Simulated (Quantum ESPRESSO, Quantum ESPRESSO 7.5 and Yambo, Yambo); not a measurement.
## Quasiparticle gap of SnS2 (2H monolayer) in Yambo

Aim: the G0W0 gap of SnS2 (2H monolayer) on PBE, step by step.

Method: PBE and many-body steps on it, plane waves, in Quantum ESPRESSO 7.5 and Yambo 5.3.0.

Report form: the programs' logs are mostly left out.

## Step 1: The structure

The cell holds 3 atoms: 1 Sn and 2 S. Its edges and angles: a = 3.617 Å, b = 3.617 Å, c = 15.000 Å, α = 90.0°, β = 90.0°, γ = 120.0°. Vacuum lies along c.

The structure was relaxed with PBE. The runs that relaxed it are not among those shown.

## Step 2: Ground state

This step: Quantum ESPRESSO 7.5; DFT, PBE, plane waves, norm-conserving pseudopotentials.

The ground-state density comes first.

Input file pw.in:

```
&control
  calculation = 'scf'
  prefix = 'x'
  outdir = 'o'
  pseudo_dir = 'pseudo'
/
&system
  ibrav = 0
  nat = 3
  ntyp = 2
  ecutwfc = 84.0
  nbnd = 22
  force_symmorphic = .true.
/
&electrons
  conv_thr = 1e-10
  electron_maxstep = 80
  mixing_beta = 0.5
/
ATOMIC_SPECIES
  Sn 118.71 Sn.upf
  S 32.06 S.upf
CELL_PARAMETERS angstrom
  3.6174317291 -0.0000000003 0.0000000000
  -1.8087158643 3.1327877740 0.0000000000
  0.0000000000 0.0000000000 15.0000000000
ATOMIC_POSITIONS crystal
  Sn 0.3333333333 0.6666666667 0.5000000000
  S 0.6666666667 0.3333333333 0.6078441703
  S 0.6666666667 0.3333333333 0.3921558297
K_POINTS automatic
  12 12 1 0 0 0
```

Started as:

```
$ OMP_NUM_THREADS=1 mpirun -n 4 pw.x -nk 4 -in pw.in > pw.out
```

Run time: 26 s. Hardware: 4 MPI ranks of Arm Neoverse V2, shared host; peak memory 0.63 GiB; 1.7 min of CPU time.

Numbers from this step:

| Item | Value |
| --- | --- |
| total energy | -6630.1478 eV |
| gap | 0.7715 eV |
| k of the valence top | 0, 0, 0 |
| k of the conduction bottom | 0, -0.5, 0 |
| least direct gap | 1.056 eV |

The gap is indirect, with the least direct gap 0.28 eV higher.

## Step 3: Bands along the symmetry lines

The cheap functional maps the bands first; the places of the edges decide which points the dearer methods must see.

Input file pw.in:

```
&control
  calculation = 'bands'
  prefix = 'x'
  outdir = 'o'
  pseudo_dir = 'pseudo'
/
&system
  ibrav = 0
  nat = 3
  ntyp = 2
  ecutwfc = 84.0
  nbnd = 23
  force_symmorphic = .true.
/
&electrons
  conv_thr = 1e-9
  electron_maxstep = 80
  diago_full_acc = .true.
  diago_thr_init = 5e-6
/
ATOMIC_SPECIES
  Sn 118.71 Sn.upf
  S 32.06 S.upf
CELL_PARAMETERS angstrom
  3.6174317291 -0.0000000003 0.0000000000
  -1.8087158643 3.1327877740 0.0000000000
  0.0000000000 0.0000000000 15.0000000000
ATOMIC_POSITIONS crystal
  Sn 0.3333333333 0.6666666667 0.5000000000
  S 0.6666666667 0.3333333333 0.6078441703
  S 0.6666666667 0.3333333333 0.3921558297
K_POINTS crystal
  25
  0.00000000 0.00000000 0.00000000 1
  0.06250000 0.00000000 0.00000000 1
  0.12500000 0.00000000 0.00000000 1
  0.18750000 0.00000000 0.00000000 1
  0.25000000 0.00000000 0.00000000 1
  0.31250000 0.00000000 0.00000000 1
  0.37500000 0.00000000 0.00000000 1
  0.43750000 0.00000000 0.00000000 1
  0.50000000 0.00000000 0.00000000 1
  0.47916667 0.04166667 0.00000000 1
  0.45833333 0.08333333 0.00000000 1
  0.43750000 0.12500000 0.00000000 1
  0.41666666 0.16666666 0.00000000 1
  0.39583333 0.20833333 0.00000000 1
  0.37500000 0.25000000 0.00000000 1
  0.35416666 0.29166666 0.00000000 1
  0.33333333 0.33333333 0.00000000 1
  0.29166666 0.29166666 0.00000000 1
  0.25000000 0.25000000 0.00000000 1
  0.20833333 0.20833333 0.00000000 1
  0.16666666 0.16666666 0.00000000 1
  0.12500000 0.12500000 0.00000000 1
  0.08333333 0.08333333 0.00000000 1
  0.04166667 0.04166667 0.00000000 1
  0.00000000 0.00000000 0.00000000 1
```

The job ended after 10 s (4 MPI ranks; peak memory 0.47 GiB; 40 s of CPU time).

This step gave:

```
gap                        : 0.7715 eV
k of the valence top       : 0, 0, 0
k of the conduction bottom : 0.5, 0, 0
least direct gap           : 1.056 eV
```

The gap is 0.771 eV, as in the run before at this level.

Electronic bands along the path, in eV, zero at the top of the highest filled band:

| point | band 14 | band 15 | band 16 | band 17 | band 18 | band 19 | band 20 | band 21 |
| --- | --- | --- | --- | --- | --- | --- | --- | --- |
| Γ | -0.77 | -0.77 | 0.00 | 0.00 | 1.10 | 4.57 | 5.03 | 5.03 |
| halfway | -2.34 | -1.59 | -0.81 | -0.33 | 1.76 | 3.62 | 5.65 | 5.72 |
| M | -3.62 | -2.21 | -0.62 | -0.28 | 0.77 | 2.81 | 4.82 | 5.70 |
| halfway | -3.73 | -3.02 | -1.42 | -0.22 | 1.31 | 3.24 | 5.72 | 5.84 |
| K | -3.51 | -3.13 | -2.15 | -0.15 | 1.60 | 2.96 | 6.67 | 6.94 |
| halfway | -2.59 | -2.39 | -0.82 | -0.60 | 2.03 | 3.99 | 5.02 | 6.13 |
| Γ | -0.77 | -0.77 | 0.00 | 0.00 | 1.10 | 4.57 | 5.03 | 5.03 |

## Step 4: Empty states on the mesh, 9×9×1 mesh, 72 bands

The sums over transitions need many empty states on a uniform mesh; this step solves for them.

Input file pw.in:

```
&control
  calculation = 'nscf'
  prefix = 'x'
  outdir = 'o'
  pseudo_dir = 'pseudo'
/
&system
  ibrav = 0
  nat = 3
  ntyp = 2
  ecutwfc = 84.0
  nbnd = 72
  force_symmorphic = .true.
/
&electrons
  conv_thr = 1e-9
  electron_maxstep = 80
  diago_full_acc = .true.
  diago_thr_init = 5e-6
/
ATOMIC_SPECIES
  Sn 118.71 Sn.upf
  S 32.06 S.upf
CELL_PARAMETERS angstrom
  3.6174317291 -0.0000000003 0.0000000000
  -1.8087158643 3.1327877740 0.0000000000
  0.0000000000 0.0000000000 15.0000000000
ATOMIC_POSITIONS crystal
  Sn 0.3333333333 0.6666666667 0.5000000000
  S 0.6666666667 0.3333333333 0.6078441703
  S 0.6666666667 0.3333333333 0.3921558297
K_POINTS automatic
  9 9 1 0 0 0
```

Run time: 27 s. Hardware: 4 MPI ranks; peak memory 0.72 GiB; 1.8 min of CPU time.

Numbers from this step:

```
gap                                                           : 0.8424 eV
k of the valence top                                          : 0, 0, 0
k of the conduction bottom                                    : 0, 0.4444, 0
least direct gap                                              : 1.096 eV
k points computed                                             : 12
lowest point of the top converged band, above the valence top : 26.43 eV
```

On this mesh the gap is 0.842 eV. The earlier step found 0.772 eV, so this mesh misses an edge.

## Step 5: Conversion and set-up

This step: Yambo 5.3.0; conversion and set-up on PBE, plane waves, norm-conserving pseudopotentials.

The states are converted to the many-body program's format and the q mesh is built.

Started as:

```
$ (cd o/x.save; p2y > p2y.log; mv SAVE ../..); yambo > setup.log
```

## Step 6: Screening and self-energy, 9×9×1 mesh, 72 bands, screening to 74.8 eV

G0W0 replaces the xc potential by the self-energy, built once from these orbitals. Only a window of levels is corrected, while the sums run over the empty bands that the input names.

This step: G0W0 on PBE, plane waves, norm-conserving pseudopotentials.

Input file gw1.in:

```
HF_and_locXC
gw0
dyson
ppa
em1d
rim_cut
rim_w
RandQpts= 3000000
RandGvec= 100 RL
CUTGeo= "slab z"
RandGvecW= 9 RL
EXXRLvcs= 84 Ry
VXCRLvcs= 336 Ry
Chimod= "HARTREE"
% BndsRnXp
 1 | 72 |
%
NGsBlkXp= 5.5 Ry
% LongDrXp
 1 | 1 | 0 |
%
% GbndRnge
 1 | 72 |
%
DysSolver= "n"
ExtendOut
PPAPntXp= 27.21138 eV
% QPkrange
 1 | 1 | 16 | 19 |
 5 | 5 | 16 | 19 |
%
```

Started as:

```
$ OMP_NUM_THREADS=1 mpirun -n 4 yambo -F gw1.in -J gw1 -C gw1 > gw1.log
```

This step gave:

- G0W0 gap on the points computed: 2.383 eV
- starting gap on the mesh: 0.8424 eV
- k of the valence top: 0, 0, 0
- k of the conduction bottom: 0, 0.4444, 0
- least direct G0W0 gap on the computed points: 2.547 eV
- Z at the valence top: 0.752
- Z at the conduction bottom: 0.7770

The gap on the mesh goes from 0.84 eV to 2.38 eV, a correction of +1.54 eV. The start differs from the 0.77 eV found before because the two sample other k points.

Limits: finite bands, cutoff and mesh; no spin-orbit coupling. v1 is the top filled band, c1 the lowest empty one. The levels before and after the correction (eV, zero at the valence-band top of each column):

|  | conduction bottom | valence top |
| --- | --- | --- |
| Kohn-Sham | 0.84 | 0.00 |
| G0W0 | 2.38 | 0.00 |

|  | level | energy (eV) |
| --- | --- | --- |
| Kohn-Sham | Γ v2-v1 | 0.000 |
| Kohn-Sham | Γ c1 | 1.096 |
| Kohn-Sham | Γ c2 | 4.566 |
| Kohn-Sham | (0 0.444 0) v2 | -0.605 |
| Kohn-Sham | (0 0.444 0) v1 | -0.322 |
| Kohn-Sham | (0 0.444 0) c1 | 0.842 |
| Kohn-Sham | (0 0.444 0) c2 | 2.866 |
| G0W0 | Γ v2-v1 | 0.000 |
| G0W0 | Γ c1 | 2.547 |
| G0W0 | Γ c2 | 5.967 |
| G0W0 | (0 0.444 0) v2 | -0.670 |
| G0W0 | (0 0.444 0) v1 | -0.521 |
| G0W0 | (0 0.444 0) c1 | 2.383 |
| G0W0 | (0 0.444 0) c2 | 4.168 |

## Step 7: Where the time went

Times are wall times on the hardware named with each run, good to a factor of about two.

| step | time | memory (GiB) |
| --- | --- | --- |
| ground state | 26 s | 0.63 |
| bands along the symmetry lines | 10 s | 0.47 |
| empty states on the mesh | 27 s | 0.72 |

## Step 8: Results

```json
{"PBE gap": "0.77 eV, indirect", "G0W0 gap on the mesh": "2.38 eV", "G0W0 gap over the zone (rigid shift)": "2.31 eV", "GW settings": "9×9×1 mesh, 72 bands, screening to 74.8 eV, Godby-Needs plasmon pole", "known limits": "not at the basis limit; no spin-orbit coupling"}
```

In words: G0W0 moves the gap on the mesh from 0.84 eV to 2.38 eV (+1.54 eV), with Z of 0.75 and 0.78 at the edges. The mesh misses the band edges by 0.07 eV in all; a rigid shift gives 2.31 eV for the zone. Only 2 of the mesh's irreducible points were corrected, so a valley elsewhere could overtake. The dearest step here is «screening and self-energy». Bands and cutoff are finite, so the gap is not at the basis limit. The miss can reach some tenths of an eV and take either sign; the mesh is an error of its own. In the G0W0 run levels were corrected at 2 k points alone, so a gap called «on the mesh» is the least over those, and an edge elsewhere would be missed. A denser mesh or path gives a starting gap of 0.77 eV: the GW mesh misses a band edge, so its gaps are not the fundamental one. The many-body steps are scalar-relativistic: spin-orbit coupling is not in them.

[Paths, hosts, dates, memory and timing lines, banners, echoed tables and standing remarks are left out of the program output.]

[Logs are printed without paths, hosts, clocks, repeated set-up lines and the standing remarks that a program may print on its own settings, such as how far it seeks lower states.]

[Runs of the session that timed out or met a known fault of the program may be left out.]

[Hosts, paths, dates, database ids (printed as entryN), source tags and the programs' standing remarks are cut or masked in the printed files.]
